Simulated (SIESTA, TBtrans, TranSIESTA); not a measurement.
# Green-function transport: 5 atomic layers of Si(001), Si-terminated, between Fe(100) leads, part 2 of 4

Aim: the magnetoresistance of 5 atomic layers of Si(001), Si-terminated, between Fe(100) leads. The current runs along the third cell vector; the first and last atoms are layers of the leads.

SIESTA 5.4.2, TranSIESTA 5.4.2 and TBtrans 5.4.2; LDA, numerical atomic orbitals (SZP), PseudoDojo norm-conserving files converted to PSML; Green functions with half-infinite leads (the session's first sound run).

So far. Step 2 (Bulk run of the lead): SIESTA lists orbital radii in bohr. The longest on the lead's atoms, 6.52 bohr, is 3.45 Å, so two such orbitals overlap up to 6.90 Å; the nearest atoms of layers two apart are 10.11 Å apart. The projectors of the pseudopotentials let the Hamiltonian reach a little farther than the overlap.

## (3) The junction at zero bias, case parallel

This step: LDA, numerical atomic orbitals (SZP), PseudoDojo norm-conserving files converted to PSML; open system by non-equilibrium Green functions (TranSIESTA 5.4.2).

The scattering region is made self-consistent with the leads attached; the density comes from a contour in the complex plane, and the charge is free to flow in or out.

Contents of DEV.fdf:

```
SystemLabel DEV
NumberOfAtoms 39
NumberOfSpecies 2
%block ChemicalSpeciesLabel
  1 26 Fe
  2 14 Si
%endblock ChemicalSpeciesLabel
LatticeConstant 1.0 Ang
%block LatticeVectors
  4.002224 0.000000 0.000000
  0.000000 4.002224 0.000000
  0.000000 0.000000 30.969281
%endblock LatticeVectors
AtomicCoordinatesFormat Ang
%block AtomicCoordinatesAndAtomicSpecies
  0.000000 0.000000 0.707500 1
  2.001112 2.001112 0.707500 1
  2.001112 0.000000 2.122500 1
  0.000000 2.001112 2.122500 1
  0.000000 0.000000 3.537500 1
  2.001112 2.001112 3.537500 1
  2.001112 0.000000 4.952500 1
  0.000000 2.001112 4.952500 1
  0.000000 0.000000 6.367500 1
  2.001112 2.001112 6.367500 1
  2.001112 0.000000 7.782500 1
  0.000000 2.001112 7.782500 1
  0.000000 0.000000 9.197500 1
  2.001112 2.001112 9.197500 1
  2.001112 0.000000 10.612500 1
  0.000000 2.001112 10.612500 1
  0.000000 0.000000 12.127640 2
  2.001112 0.000000 13.452390 2
  2.001112 2.001112 14.777140 2
  0.000000 2.001112 16.101890 2
  0.000000 0.000000 17.426640 2
  2.001112 0.000000 18.941781 1
  0.000000 2.001112 18.941781 1
  0.000000 0.000000 20.356781 1
  2.001112 2.001112 20.356781 1
  2.001112 0.000000 21.771781 1
  0.000000 2.001112 21.771781 1
  0.000000 0.000000 23.186781 1
  2.001112 2.001112 23.186781 1
  2.001112 0.000000 24.601781 1
  0.000000 2.001112 24.601781 1
  0.000000 0.000000 26.016781 1
  2.001112 2.001112 26.016781 1
  2.001112 0.000000 27.431781 1
  0.000000 2.001112 27.431781 1
  0.000000 0.000000 28.846781 1
  2.001112 2.001112 28.846781 1
  2.001112 0.000000 30.261781 1
  0.000000 2.001112 30.261781 1
%endblock AtomicCoordinatesAndAtomicSpecies
%block DM.InitSpin
  1 2.50
  2 2.50
  3 2.50
  4 2.50
  5 2.50
  6 2.50
  7 2.50
  8 2.50
  9 2.50
  10 2.50
  11 2.50
  12 2.50
  13 2.50
  14 2.50
  15 2.50
  16 2.50
  22 2.50
  23 2.50
  24 2.50
  25 2.50
  26 2.50
  27 2.50
  28 2.50
  29 2.50
  30 2.50
  31 2.50
  32 2.50
  33 2.50
  34 2.50
  35 2.50
  36 2.50
  37 2.50
  38 2.50
  39 2.50
%endblock DM.InitSpin
XC.Functional LDA
XC.Authors PW92
PAO.BasisSize SZP
PAO.EnergyShift 0.01 Ry
PAO.SplitNorm 0.15
Mesh.Cutoff 300 Ry
ElectronicTemperature 300 K
Spin polarized
MaxSCFIterations 200
SCF.MustConverge true
SCF.DM.Tolerance 0.002
SCF.H.Tolerance 0.03 eV
TS.SCF.DM.Tolerance 0.0001
TS.SCF.H.Tolerance 2.205e-04 Ry
SCF.Mixer.Method Pulay
SCF.Mixer.Weight 0.05
SCF.Mixer.History 10
WriteMullikenPop 1
%block kgrid.MonkhorstPack
  6 0 0 0.0
  0 6 0 0.0
  0 0 2 0.0
%endblock kgrid.MonkhorstPack
%block TS.Elecs
  Left
  Right
%endblock TS.Elecs
%block TS.Elec.Left
  HS ELEC.TSHS
  DM-init bulk
  chemical-potential Left
  semi-inf-direction -A3
  electrode-position 1
  bulk true
  Eta 0.0001 eV
  Out-of-core true
  tbt.Out-of-core false
%endblock TS.Elec.Left
%block TS.Elec.Right
  HS ELEC.TSHS
  DM-init bulk
  chemical-potential Right
  semi-inf-direction +A3
  electrode-position end -1
  bulk true
  Eta 0.0001 eV
  Out-of-core true
  tbt.Out-of-core false
%endblock TS.Elec.Right
%block TS.ChemPots
  Left
  Right
%endblock TS.ChemPots
%block TS.ChemPot.Left
  mu V/2
  contour.eq
    begin
      C-Left
      T-Left
    end
%endblock TS.ChemPot.Left
%block TS.Contour.C-Left
  part circle
  from -110.0 eV + V/2 to -10 kT + V/2
  points 40
  method g-legendre
%endblock TS.Contour.C-Left
%block TS.Contour.T-Left
  part tail
  from prev to inf
  points 10
  method g-fermi
%endblock TS.Contour.T-Left
%block TS.ChemPot.Right
  mu -V/2
  contour.eq
    begin
      C-Right
      T-Right
    end
%endblock TS.ChemPot.Right
%block TS.Contour.C-Right
  part circle
  from -110.0 eV - V/2 to -10 kT - V/2
  points 40
  method g-legendre
%endblock TS.Contour.C-Right
%block TS.Contour.T-Right
  part tail
  from prev to inf
  points 10
  method g-fermi
%endblock TS.Contour.T-Right
TS.Elecs.Neglect.Principal true
TS.Contours.Eq.Pole 2.5 eV
%block TS.Contours.nEq
  neq
%endblock TS.Contours.nEq
%block TS.Contour.nEq.neq
  part line
  from -|V|/2 - 5 kT to |V|/2 + 5 kT
  delta 0.02 eV
  method mid-rule
%endblock TS.Contour.nEq.neq
Diag.ParallelOverK true
SaveElectrostaticPotential true
DM.UseSaveDM true
SolutionMethod transiesta
TS.Voltage 0 eV
TS.SCF.dQ.Converge false
TS.Contours.nEq.Eta 0.005 eV
```

Run with:

```
> OMP_NUM_THREADS=1 mpirun -n 4 siesta DEV.fdf > parallel.scf0.out
```

Output:

```text
[the stored log is cut in its middle, and the cycles with open boundaries fall in the cut; a charge line ahead of the cut is that of the start]
[set-up: chosen lines alone; mixer, timer, moment and ruler lines and repeats of a warning are left out throughout]
                           *  WELCOME TO SIESTA  *
reinit: Reading from file DEV.fdf
reinit: System Label: DEV
Semicore shell(s) with  8 electrons included in the valence for Fe
# WARNING: This information might be incomplete!
siesta: System type = bulk
initatomlists: Number of atoms, orbitals, and projectors:     39   487   702
redata: Spin configuration                          = collinear
redata: Mesh Cutoff                                 =   300.0000 Ry
redata: Max. number of SCF Iter                     =      200
Total number of electrons:   564.000000
siesta: k-grid: Number of k-points = 46
Electrode: Left has very few k-points in the semi-infinite direction, at least 20 is recommended.
ts: Voltage                                         =    0.0000 Volts
ts: Electronic temperature                          =  300.000000 K
ts: Solution method                                 =    BTD
ts:           >> Electrodes <<
ts: >> Left
ts:   Semi-infinite direction for electrode         = negative wrt. E3
ts:   Chemical shift                                =    0.000000 eV
ts:   Electronic temperature                        =  300.000000 K
ts:   Bulk H, S in electrode region                 =    T
ts: >> Right
ts:   Semi-infinite direction for electrode         = positive wrt. E3
ts:   Chemical shift                                =    0.000000 eV
ts:   Electronic temperature                        =  300.000000 K
ts:   Bulk H, S in electrode region                 =    T
ts:            >> Residual contour <<
ts:    Number of poles                              =   16
ts:          >> Equilibrium contour <<
 Left principal cell is perfect!
 Right principal cell is perfect!
Attempting to read DM, EDM from TSDE file... Failed...
Attempting to read DM from file... Failed...
transiesta: Initialization run using siesta
InitMesh: MESH = 48 x 48 x 324 = 746496
InitMesh: Mesh cutoff (required, used) =   300.000   302.503 Ry
[...]
iscf     Eharris(eV)        E_KS(eV)     FreeEng(eV)     dDmax    Ef(eV) dHmax(eV)
   scf:    1  -115595.748046  -116165.541018  -116165.635744  0.908366 -2.539353147.755630
   scf:    2   -33594.839921   -89817.419453   -89817.551409  0.648984 -0.454032**********
   scf:    3  -118533.389188  -116184.658004  -116184.738286  0.651043 -2.814534 93.641136
   scf:    4  -115696.416514  -116231.664693  -116231.741061  0.258169 -2.793855108.479465
   scf:    5  -116347.663066  -116371.798464  -116371.885051  0.087438 -2.843024 23.916569
   scf:    6  -116316.654294  -116354.609512  -116354.698421  0.072014 -2.968396 57.064976
   scf:    7  -116363.217999  -116368.059418  -116368.150556  0.042902 -2.996920 45.195192
   scf:    8  -116342.823706  -116360.454426  -116360.542009  0.052840 -3.722988 61.249937
   scf:    9  -116366.038768  -116366.671894  -116366.758322  0.049569 -4.025696 59.332038
   scf:   10  -116402.539516  -116390.797886  -116390.887230  0.034539 -4.424568 22.297807
   scf:   11  -116393.914964  -116394.593059  -116394.681651  0.014984 -4.597634  2.667285
   scf:   12  -116394.818456  -116394.779132  -116394.868242  0.009798 -4.598882  1.821154
   scf:   13  -116394.850588  -116394.832656  -116394.921920  0.005365 -4.601037  1.606518
   scf:   14  -116394.940214  -116394.897212  -116394.986607  0.005536 -4.615207  0.698615
   scf:   15  -116394.968507  -116394.946347  -116395.036239  0.007147 -4.626931  0.889915
   scf:   16  -116394.957925  -116394.963938  -116395.053942  0.004043 -4.624409  0.797967
   scf:   17  -116394.971753  -116394.968142  -116395.058296  0.000794 -4.626356  0.791474
   scf:   18  -116394.971672  -116394.970236  -116395.060381  0.000536 -4.624509  0.637963
   scf:   19  -116395.033563  -116395.001503  -116395.092661  0.005608 -4.607089  0.364111
   scf:   20  -116395.021112  -116395.011575  -116395.102974  0.003449 -4.599518  0.158155
   scf:   21  -116395.019707  -116395.015728  -116395.107026  0.002227 -4.597319  0.135736
   scf:   22  -116395.018408  -116395.017153  -116395.108411  0.000985 -4.600800  0.055711
   scf:   23  -116395.017687  -116395.017459  -116395.108772  0.000324 -4.604064  0.121468
   scf:   24  -116395.018561  -116395.018024  -116395.109293  0.000410 -4.603593  0.057091
   scf:   25  -116395.019088  -116395.018560  -116395.109808  0.000454 -4.603851  0.054000
   scf:   26  -116395.020515  -116395.019525  -116395.110744  0.000939 -4.603976  0.073085
   scf:   27  -116395.023162  -116395.021210  -116395.112140  0.002218 -4.602077  0.025678
   scf:   28  -116395.020674  -116395.020950  -116395.111941  0.000440 -4.601949  0.063215
   scf:   29  -116395.021513  -116395.021230  -116395.112179  0.000486 -4.602192  0.092250
   scf:   30  -116395.021563  -116395.021405  -116395.112268  0.000387 -4.601254  0.046693
   scf:   31  -116395.021633  -116395.021518  -116395.112373  0.000210 -4.601254  0.048868
   scf:   32  -116395.022495  -116395.021977  -116395.112803  0.001120 -4.600883  0.048150
   scf:   33  -116395.022181  -116395.022086  -116395.112893  0.000439 -4.600929  0.034191
   scf:   34  -116395.023059  -116395.022511  -116395.113269  0.001591 -4.600463  0.014611
SCF Convergence by DM+H criterion
max |DM_out - DM_in|         :     0.0015907033
max |H_out - H_in|      (eV) :     0.0146113047
SCF cycle converged after 34 iterations
[...]
*  WELCOME TO TRANSIESTA  *
[...]
transiesta: Initializing bulk DM in electrodes.
[...]
transiesta: Charge distribution, target =    564.00000
Total charge                  [Q]  :    318.07405    245.82154    563.89560
Device                        [D]  :    100.34770     78.64586
[...]
[... cut ...]
[...]
transiesta: Charge distribution, target =    564.00000
Total charge                  [Q]  :    317.97677    246.02442    564.00119
Device                        [D]  :    100.20494     78.80709
Left                          [E1] :   108.18047     82.88613
Left                 / device [C1] :     0.49026      0.49366
Right                         [E2] :   108.18047     82.88613
Right                / device [C2] :     0.46150      0.47714
Other                         [O]  :      0.45914      0.47427
Excess charge                [dQ]  :  1.18641E-03
[...]
siesta: Final energy (eV):
siesta:  Band Struct. =  -19843.815614
siesta:       Kinetic =   53777.211409
siesta:       Hartree =  192285.895342
siesta:         Edftu =       0.000000
siesta:       Eso     =       0.000000
siesta:    Ext. field =       0.000000
siesta:         Exch. =  -15215.522503
siesta:         Corr. =   -1287.134559
siesta:     Bulk bias =       0.000000
siesta:   Exch.-corr. =  -16502.657063
siesta:  Ion-electron = -441517.275090
siesta:       Ion-ion =   95560.490165
siesta:       Ekinion =       0.000000
siesta: D3 dispersion =       0.000000
siesta:         Total = -116396.335237
ts:         E-dN  =       0.000000
ts:     Band Stru =   -5936.370496
ts:       Kinetic =   15978.743432
ts:      Ion-elec = -436638.043220
ts:         Total = -149315.571344
siesta:         Fermi =      -4.600463
[...]
WARNING: BASIS_ENTHALPY and BASIS_HARRIS_ENTHALPY files are deprecated. They will be removed in future releases.
[...]
Job completed
Job completed
```

Wall time 16 min (4 MPI ranks of Arm Neoverse V1, shared host); peak memory 1.4 GiB.

Numbers from this step:

* orbitals: 487
* excess charge of the open region: 0.00119 e

Mulliken moment by element, in μB:

| element | atoms | mean | spread (r.m.s.) | least | largest |
| --- | --- | --- | --- | --- | --- |
| Fe | 34 | 2.12 | 0.07 | 1.96 | 2.33 |
| Si | 5 | -0.06 | 0.09 | -0.17 | 0.02 |

The atoms farthest from the mean of their element:

| atom | x, y, z (Å) | Mulliken moment (μB) |
| --- | --- | --- |
| Fe22 | 2.00, 0.00, 18.94 | 2.33 |
| Fe16 | 0.00, 2.00, 10.61 | 2.33 |
| Fe14 | 2.00, 2.00, 9.20 | 1.96 |
| Fe25 | 2.00, 2.00, 20.36 | 1.97 |
| Si21 | 0.00, 0.00, 17.43 | -0.17 |
| Si17 | 0.00, 0.00, 12.13 | -0.16 |
| Fe23 | 0.00, 2.00, 18.94 | 2.23 |
| Fe15 | 2.00, 0.00, 10.61 | 2.22 |

The open region is not held to a fixed charge; it ends 0.0012 electron over neutrality, which is small. The largest force on an atom between the electrode layers and over 3 Å from them is 2.4 eV/Å, so this geometry lies well off its minimum at this level.

(Continued in part 3 of 4.)

[Logs are printed without paths, hosts, clocks, repeated set-up lines and the standing remarks that a program may print on its own settings, such as how far it seeks lower states.]

[Hosts, paths, dates, database ids (printed as entryN), source tags and the programs' standing remarks are cut or masked in the printed files.]

[The hand estimate by Mott's formula is printed only where it lies within 25 % of the full integral.]
